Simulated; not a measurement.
# What LaBi (model cell, started as CsCl type) distorts into, part 2 of 3

Which phase does LaBi (model cell, started as CsCl type) fall into along its unstable mode, and how much energy does it gain?

DFT PBEsol, scalar-relativistic, plane waves, PAW.

So far, highest frequency on the path or at a solved wavevector (cm⁻¹): step 2 (phonons on a q mesh) 118. Also lowest frequency on the path (cm⁻¹): step 2 -53.8.

The structure was built from a prototype and need not be the compound's stable phase.

### Step 4. The mode frozen in, largest atomic shift 0.22 Å

The atoms are moved along the unstable eigenvector, the largest shift by 0.22 Å, with the cell fixed.

input.yaml

```yaml
crystal:
  lattice:
    - [3.9810793579, 0.0, 0.0]
    - [0.0, 3.9810793579, 0.0]
    - [0.0, 0.0, 7.9621587158]
  atoms:
    - { symbol: La, position: [-0.0552613953, 0.0, 0.0] }
    - { symbol: La, position: [0.0552613953, 0.0, 0.5] }
    - { symbol: Bi, position: [0.5, 0.5, 0.25] }
    - { symbol: Bi, position: [0.5, 0.5, 0.75] }
kpoints:
  mp_grid: { grid: [10, 10, 6] }
hamiltonian:
  xc: pbesol
scf:
  occupations: { method: methfessel_paxton, width: 0.15 }
output:
  forces: true
  stress: true
  eigenvalues: true
```

The run is started by

```bash
$ dft run input.yaml --threads 4 --pin off --max-ram 7168MiB --backend cpu --events-out ev --progress --plain --runs-dir out
```

Numbers of over 12 decimals in the logs are rounded to 6 here.

What it wrote:

```text
[...]
Crystal: 4 atoms, lattice volume = 126.192 Å³
Basis set: ecut = 420 eV, 2475 PW (Γ), exchange–correlation on 54×54×108 points (8 copies of the dense FFT grid, shifted against one another)
Bands: 32, of which v1, the nominal top of the filled ones, is band 26 counted from 1 (25 counted from 0)
Symmetry: 8 space group operations
[...]
k-points: 144 of 600
[...]
k-point 0: bands = [... 22 lower, 11.5254, 11.6114, 11.6131, 11.6565, 12.5336, 12.5412, 12.9779, 13.6211, ... 2 higher]
  k-point 1: bands = [... 22 lower, 11.4813, 11.5185, 11.6262, 11.7813, 12.4618, 12.5018, 12.8801, 13.6606, ... 2 higher]
  k-point 2: bands = [... 22 lower, 11.4471, 11.5536, 11.7002, 11.9929, 12.2465, 12.6224, 12.8012, 13.6373, ... 2 higher]
  k-point 143: bands = [... 22 lower, 9.2385, 9.2385, 10.1865, 10.1865, 13.2714, 13.2714, 13.9100, 13.9100, ... 2 higher]
[key lines of the parts left out:]
SCF converged after 6 iterations
Free energy (F): -36810.019653 eV
Fermi energy:    12.225134 eV
P = ⅓ Tr σ = 0.4784 GPa (4.784 kbar)
```

Run time: 8.4 s. Hardware: 4 threads of Arm Neoverse V2, shared host; peak memory 0.71 GiB; 32 s of CPU time.

This step gave:

| Quantity | Value |
| --- | --- |
| pressure | 0.4784 GPa |
| energy from the undistorted cell | -7.81 meV/atom |

The energy, extrapolated to zero smearing, is -7.81 meV/atom against the undistorted cell.

The run ends at a pressure of 0.48 GPa, with forces up to 0.024 eV/Å.

### Step 5. Energy along the mode, all amplitudes (two of the runs are shown above)

An imaginary frequency means negative curvature, so the energy should fall and then rise again as anharmonic terms take over.

Numbers from this step:

```
depth at the lowest point sampled  : 7.81 meV/atom
largest atomic shift at that point : 0.22 Å
```

The energy from the parent by largest atomic shift:

```tsv
largest atomic shift (Å)	energy from the parent (meV/atom)
0.000	0
0.040	-0.662
0.080	-2.34
0.140	-5.24
0.220	-7.81
0.320	-5.26
0.450	13.9
```

Displacement at unit largest shift by atom:

```tsv
atom	x (Å)	y (Å)	z (Å)	size
La1	-1.00	0.00	0.00	1.00
La2	1.00	0.00	0.00	1.00
Bi3	0.00	0.00	0.00	0.00
Bi4	0.00	0.00	0.00	0.00
```

The lowest of the steps tried is at 0.22 Å, 7.81 meV/atom below the parent; the bottom of the well need not coincide with a step.

### Step 6. Relaxation from the frozen mode

Starting from the lowest point found, all atoms and the cell are let go, so that strain and other modes of the same symmetry can join in.

input.yaml: that of step 4 with these lines changed.

```diff
@@ -20 +20,6 @@
   eigenvalues: true
+relax:
+  adjacent_minimum: "off"
+  f_tol: 0.002
+  max_steps: 120
+  cell: { stress_tol: 0.03 }
```

What it wrote:

```text
[...]
Crystal: 4 atoms, lattice volume = 126.192 Å³
Basis set: ecut = 420 eV, 2475 PW (Γ), exchange–correlation on 54×54×108 points (8 copies of the dense FFT grid, shifted against one another)
Bands: 32, of which v1, the nominal top of the filled ones, is band 26 counted from 1 (25 counted from 0)
Symmetry: 8 space group operations
[...]
k-points: 144 of 600
[...]
SCF iter   1: F=—  HF=-36810.037979 eV  |F-HF|=—  |Δ(HF+E_count)|=         —  Δρ=6.65e-3  dr2=9.18e-2  ethr=1.77e-3  ⟨swp⟩=5.8  Hψ=20374  notcnv=0
[...]
SCF iter   6: F=-36810.019653 eV  HF=-36810.019653 eV  |F-HF|=1.80e-8  |Δ(HF+E_count)|=   2.70e-8  S|Δr|=    0.00e0  Δρ=8.07e-6  dr2=7.36e-8  ethr=1.92e-10  ⟨swp⟩=13.2  Hψ=28781  notcnv=0
SCF 1 converged in 6 iterations: F = -36810.019653 eV  dr2 = 7.36e-8
[...]
relax step   1: F+E_penalty+E_count = -36810.01965273 eV  Δ(F+E_penalty+E_count) = +0.000e0 eV  max|allowed force component| = 2.381e-2 eV/Å  Δτ_max = 0.0000 Å  P = +0.478 GPa  Ω = 126.192 Å³  (6 SCF iters, dr2 threshold 1.00e-7 eV, accepted)
Crystal: 4 atoms, lattice volume = 127.767 Å³
Basis set: ecut = 420 eV, 2507 PW (Γ), exchange–correlation on 54×54×108 points (8 copies of the dense FFT grid, shifted against one another)
[...]
SCF iter   5: F=-36810.048225 eV  HF=-36810.048225 eV  |F-HF|=6.13e-9  |Δ(HF+E_count)|=   2.61e-7  S|Δr|=    0.00e0  Δρ=1.35e-5  dr2=2.41e-7  ethr=7.69e-10  ⟨swp⟩=10.5  Hψ=33521  notcnv=0
SCF 2 converged in 5 iterations: F = -36810.048225 eV  dr2 = 2.41e-7
[...]
relax step   2: F+E_penalty+E_count = -36810.04822542 eV  Δ(F+E_penalty+E_count) = -2.857e-2 eV  max|allowed force component| = 1.025e-1 eV/Å  Δτ_max = 0.0153 Å  P = -0.302 GPa  Ω = 127.767 Å³  energy of the carried Pulay correction = -1.422e-4 eV  (5 SCF iters, dr2 threshold 4.00e-7 eV, accepted)
Crystal: 4 atoms, lattice volume = 127.393 Å³
Basis set: ecut = 420 eV, 2485 PW (Γ), exchange–correlation on 54×54×108 points (8 copies of the dense FFT grid, shifted against one another)
[...]
SCF iter   6: F=-36810.154429 eV  HF=-36810.154429 eV  |F-HF|=4.71e-8  |Δ(HF+E_count)|=   2.21e-7  S|Δr|=    0.00e0  Δρ=1.21e-5  dr2=2.70e-7  ethr=7.69e-10  ⟨swp⟩=15.9  Hψ=36545  notcnv=0
the search or the solves at the SCF's close seem to have found levels that the self-consistency loop had missed (the run counts 1). By its estimate they hold under 1e-12 electrons; where the run keeps them, the occupations were computed again with them
SCF 3 converged in 6 iterations: F = -36810.154429 eV  dr2 = 2.70e-7
relax step   3: F+E_penalty+E_count = -36810.15442893 eV  Δ(F+E_penalty+E_count) = -1.062e-1 eV  max|allowed force component| = 5.170e-2 eV/Å  Δτ_max = 0.0838 Å  P = -0.502 GPa  Ω = 127.393 Å³  energy of the carried Pulay correction = -1.086e-4 eV  (6 SCF iters, dr2 threshold 4.00e-7 eV, accepted)
[... from here on, the SCF cycles and remarks between the steps are left out ...]
relax step   4: F+E_penalty+E_count = -36810.23485773 eV  Δ(F+E_penalty+E_count) = -8.043e-2 eV  max|allowed force component| = 1.440e-1 eV/Å  Δτ_max = 0.0588 Å  P = -0.057 GPa  Ω = 125.744 Å³  energy of the carried Pulay correction = +4.079e-5 eV  (6 SCF iters, dr2 threshold 4.00e-7 eV, accepted)
relax step   5: F+E_penalty+E_count = -36810.24124476 eV  Δ(F+E_penalty+E_count) = -6.387e-3 eV  max|allowed force component| = 1.402e-1 eV/Å  Δτ_max = 0.0666 Å  P = +0.735 GPa  Ω = 123.403 Å³  energy of the carried Pulay correction = +2.563e-4 eV  (6 SCF iters, dr2 threshold 4.00e-7 eV, accepted)
relax step   6: F+E_penalty+E_count = -36810.25873150 eV  Δ(F+E_penalty+E_count) = -1.749e-2 eV  max|allowed force component| = 7.821e-2 eV/Å  Δτ_max = 0.0409 Å  P = +0.276 GPa  Ω = 123.997 Å³  energy of the carried Pulay correction = +2.012e-4 eV  (5 SCF iters, dr2 threshold 4.00e-7 eV, accepted)
relax step   7: F+E_penalty+E_count = -36810.26597894 eV  Δ(F+E_penalty+E_count) = -7.247e-3 eV  max|allowed force component| = 5.350e-5 eV/Å  Δτ_max = 0.1808 Å  P = +0.272 GPa  Ω = 123.097 Å³  energy of the carried Pulay correction = +2.848e-4 eV  (6 SCF iters, dr2 threshold 3.82e-7 eV, accepted)
relax step   8: F+E_penalty+E_count = -36810.26503638 eV  Δ(F+E_penalty+E_count) = +9.426e-4 eV  max|allowed force component| = 5.140e-3 eV/Å  Δτ_max = 0.0566 Å  P = +0.131 GPa  Ω = 123.334 Å³  energy of the carried Pulay correction = +2.627e-4 eV  (6 SCF iters, dr2 threshold 4.00e-7 eV, rejected (line search))
relax step   9: F+E_penalty+E_count = -36810.26828864 eV  Δ(F+E_penalty+E_count) = -2.310e-3 eV  max|allowed force component| = 3.331e-3 eV/Å  Δτ_max = 0.0234 Å  P = +0.023 GPa  Ω = 123.573 Å³  energy of the carried Pulay correction = +2.405e-4 eV  (9 SCF iters, accepted)
relax step  10: F+E_penalty+E_count = -36810.26837318 eV  Δ(F+E_penalty+E_count) = -8.454e-5 eV  max|allowed force component| = 2.039e-3 eV/Å  Δτ_max = 0.0182 Å  P = -0.001 GPa  Ω = 123.595 Å³  energy of the carried Pulay correction = +2.385e-4 eV  (7 SCF iters, dr2 threshold 6.94e-10 eV, accepted)
relax step  11: F+E_penalty+E_count = -36810.26844204 eV  Δ(F+E_penalty+E_count) = -6.886e-5 eV  max|allowed force component| = 5.872e-4 eV/Å  Δτ_max = 0.0350 Å  P = +0.026 GPa  Ω = 123.510 Å³  energy of the carried Pulay correction = +2.464e-4 eV  (8 SCF iters, dr2 threshold 2.60e-10 eV, accepted)
relax step  12: F+E_penalty+E_count = -36810.26844965 eV  Δ(F+E_penalty+E_count) = -7.603e-6 eV  max|allowed force component| = 8.120e-5 eV/Å  Δτ_max = 0.0108 Å  P = -0.018 GPa  Ω = 123.601 Å³  energy of the carried Pulay correction = +2.379e-4 eV  (5 SCF iters, dr2 threshold 1.08e-8 eV, accepted)
relax step  13: F+E_penalty+E_count = -36810.26845575 eV  Δ(F+E_penalty+E_count) = -6.108e-6 eV  max|allowed force component| = 5.405e-6 eV/Å  Δτ_max = 0.0023 Å  P = -0.000 GPa  Ω = 123.563 Å³  energy of the carried Pulay correction = +2.415e-4 eV  (7 SCF iters, accepted)
Basis set: ecut = 420 eV, 2409 PW (Γ), exchange–correlation on 48×60×120 points (8 copies of the dense FFT grid, shifted against one another)
[...]
SCF iter   6: F=-36810.268787 eV  HF=-36810.268787 eV  |F-HF|=0.00e0  |Δ(HF+E_count)|=  7.28e-12  S|Δr|=    0.00e0  Δρ=3.48e-8  dr2=2.16e-12  ethr=1.00e-12  ⟨swp⟩=6.0  Hψ=21175  notcnv=0
SCF 14 converged in 6 iterations: F = -36810.268787 eV  dr2 = 2.16e-12
relax step  14: F+E_penalty+E_count = -36810.26878725 eV  Δ(F+E_penalty+E_count) = -3.315e-4 eV  max|allowed force component| = 5.133e-6 eV/Å  Δτ_max = 0.0000 Å  P = +0.011 GPa  Ω = 123.563 Å³  stress off target by 2.06e-2 GPa  SCF on the basis re-selected at this cell (its energy is not comparable with the rows above)  (6 SCF iters)
basis re-selected at this cell: Δ(F+E_penalty+E_count) = -3.315e-4 eV, ΔP = +0.011 GPa vs the last step (what re-selecting the basis moved, of the pressure what is left beyond the Pulay correction that the steps carried, after the strain that the cell walked since its last selection, with what the two solves' SCF thresholds leave and, on support functions, any second-order correction that the steps lacked; it is no measure of the basis error at this ecutwfc). The dense FFT grid was sized anew with the basis: this SCF ran on 24×30×60 points, the steps before it on 27×27×54, so part of this shift can come from that change (see relax.cell in the input reference). [rest of the remark cut]
SCF converged after 6 iterations
[...]
Free energy (F): -36810.268787 eV
[...]
Internal energy: -36810.267143 eV  (E = F + TS)
E sigma→0 (E₀):  -36810.268376 eV
Entropy (-TS):   -0.001644 eV (-0.411 meV/atom)
Fermi energy:    12.640549 eV
[...]
--- Stress (GPa, compression-positive) ---
       -0.005068       0.000000       0.000000
        0.000000       0.020596       0.000000
        0.000000       0.000000       0.016032
  P = ⅓ Tr σ = 0.0105 GPa (0.105 kbar)
--- Band table (eV; the first three rows and the last of 144) ---
  k-point 0: bands = [... 22 lower, 11.6873, 11.8590, 12.1514, 12.1536, 12.1843, 13.9467, 14.0136, 14.1870, ... 2 higher]
  k-point 1: bands = [... 22 lower, 11.2379, 11.8400, 12.0144, 12.1588, 12.4148, 13.9747, 14.0198, 14.1426, ... 2 higher]
  k-point 2: bands = [... 22 lower, 11.0005, 11.6850, 11.9098, 12.0912, 12.8025, 13.7964, 14.0417, 14.0969, ... 2 higher]
  k-point 143: bands = [... 22 lower, 9.7578, 9.7578, 10.3776, 10.3776, 13.6878, 13.6878, 14.3023, 14.3023, ... 2 higher]
--- Relaxed structure (13 steps of the walk, 12 accepted, 1 SCFs on fresh bases) ---
  F+E_penalty+E_count = -36810.26878725 eV   max|allowed force component| = 5.133e-6 eV/Å   (the final SCF, on the basis selected at the relaxed cell)
  cell:  # Å, volume = 123.5626 Å³
    - [3.463453, 0.0, 0.0]
    - [0.0, 4.222911, 0.0]
    - [0.0, 0.0, 8.448235]
  atoms:
    - { symbol: La, position: [3.507786369130151e-5, 0, 0] }
    - { symbol: La, position: [-3.507786369130151e-5, 0, 0.500000] }
    - { symbol: Bi, position: [0.5, 0.5, 0.250000] }
    - { symbol: Bi, position: [0.5, 0.5, 0.750000] }
```

Run time: 2.4 min. Hardware: 4 threads; peak memory 0.79 GiB.

The steps of the relaxation:

```tsv
step	energy less that of the first step (eV)	largest force component (eV/Å)	pressure (GPa)	volume (Å³)
1	0.0000	0.0238	0.48	126.19
2	-0.0286	0.1025	-0.30	127.77
3	-0.1348	0.0517	-0.50	127.39
4	-0.2152	0.1440	-0.06	125.74
5	-0.2216	0.1402	0.74	123.40
6	-0.2391	0.0782	0.28	124.00
7	-0.2463	0.0001	0.27	123.10
8	-0.2454	0.0051	0.13	123.33
9	-0.2486	0.0033	0.02	123.57
10	-0.2487	0.0020	0.00	123.60
11	-0.2488	0.0006	0.03	123.51
12	-0.2488	0.0001	-0.02	123.60
13	-0.2488	0.0000	0.00	123.56
14*	-0.2491	0.0000	0.01	123.56
```

Relaxation steps marked * repeat the geometry before them on a plane-wave basis chosen anew for their cell, so energy and pressure can jump there. Relaxation step 8 was tried and not accepted.

Forces are held to the 8 operations that the run works with; a distortion that breaks them can't arise in this run.

```tsv
cell as run	before	after	change
a (Å)	3.981	3.463	-13.0 %
b (Å)	3.981	4.223	+6.1 %
c (Å)	7.962	8.448	+6.1 %
volume (Å³/atom)	31.55	30.89	-2.1 %
```

The atoms that moved most (Å, as changes of fractional coordinates times the final cell):

```tsv
atom	dx	dy	dz	length
La1	0.192	0.000	0.000	0.192
La2	-0.192	0.000	0.000	0.192
```

Final coordinates:

```cif
data_structure
_symmetry_space_group_name_H-M 'P 1'
_symmetry_Int_Tables_number 1
_cell_length_a 3.4635
_cell_length_b 4.2229
_cell_length_c 8.4482
_cell_angle_alpha 90.000
_cell_angle_beta 90.000
_cell_angle_gamma 90.000
_cell_volume 123.56
loop_
_atom_site_label
_atom_site_type_symbol
_atom_site_fract_x
_atom_site_fract_y
_atom_site_fract_z
_atom_site_occupancy
La1 La 0.00004 0.00000 0.00000 1
La2 La 0.99996 0.00000 0.50000 1
Bi3 Bi 0.50000 0.50000 0.25000 1
Bi4 Bi 0.50000 0.50000 0.75000 1
```

This step gave:

- pressure: 0.01052 GPa
- volume per atom: 30.89 Å³

The distorted start has space group Pmma; the relaxation ends in P4/mmm.

### Step 7. The new phase in its own primitive cell

The relaxed structure is symmetrised, reduced to its primitive cell and relaxed tightly, as its phonons need.

System of this step: LaBi (model cell, started as CsCl type). The structure is tetragonal, space group P4/mmm (No. 123). Conventional cell: a = 4.224 Å, b = 4.224 Å, c = 3.463 Å, α = 90.00°, β = 90.00°, γ = 90.00°. Nearest to La lie 8 Bi at 3.45 Å and 2 La at 3.46 Å. Bi has 8 La at 3.45 Å and 2 Bi at 3.46 Å nearest. Farther neighbours are not listed.

input.yaml, the sections that differ from step 6:

```yaml
crystal:
  lattice:
    - [4.2235144639, 0.0, 0.0]
    - [0.0, 4.2235144639, 0.0]
    - [0.0, 0.0, 3.4634526425]
  atoms:
    - { symbol: La, position: [0.0, 0.0, 0.0] }
    - { symbol: Bi, position: [0.5, 0.5, 0.5] }
kpoints:
  mp_grid: { grid: [10, 10, 10] }
relax:
  adjacent_minimum: "off"
  f_tol: 0.001
  max_steps: 60
  cell: { stress_tol: 0.01 }
# hamiltonian, scf, output: as in step 6
```

What it wrote:

```text
[...]
Crystal: 2 atoms, lattice volume = 61.781 Å³
Basis set: ecut = 420 eV, 1191 PW (Γ), exchange–correlation on 60×60×48 points (8 copies of the dense FFT grid, shifted against one another)
Bands: 17, of which v1, the nominal top of the filled ones, is band 13 counted from 1 (12 counted from 0)
Symmetry: 16 space group operations
[...]
k-points: 126 of 1000
[...]
k-point 125: bands = [... 9 lower, 3.1755, 8.4927, 9.0372, 9.0372, 14.3211, 14.3948, 14.3948, 14.5125]
--- Relaxed structure (2 steps of the walk, 2 accepted, 1 SCFs on fresh bases) ---
[...]
cell:  # Å, volume = 61.7934 Å³
    - [4.224457, 0, 0]
    - [0, 4.224457, 0]
    - [0, 0, 3.462586]
  atoms:
    - { symbol: La, position: [0, 0, 0] }
    - { symbol: Bi, position: [0.5, 0.5, 0.5] }
[key lines of the parts left out:]
SCF converged after 7 iterations
Free energy (F): -18405.135085 eV
Fermi energy:    12.631109 eV
P = ⅓ Tr σ = -0.0035 GPa (-0.035 kbar)
```

The job ended after 5.7 s (4 threads; peak memory 0.46 GiB).

[end of part 2 of 3]

[Logs are printed without paths, hosts, clocks, repeated set-up lines and the standing remarks that a program may print on its own settings, such as how far it seeks lower states.]

[Hosts, paths, dates, database ids (printed as entryN), source tags and the programs' standing remarks are cut or masked in the printed files.]
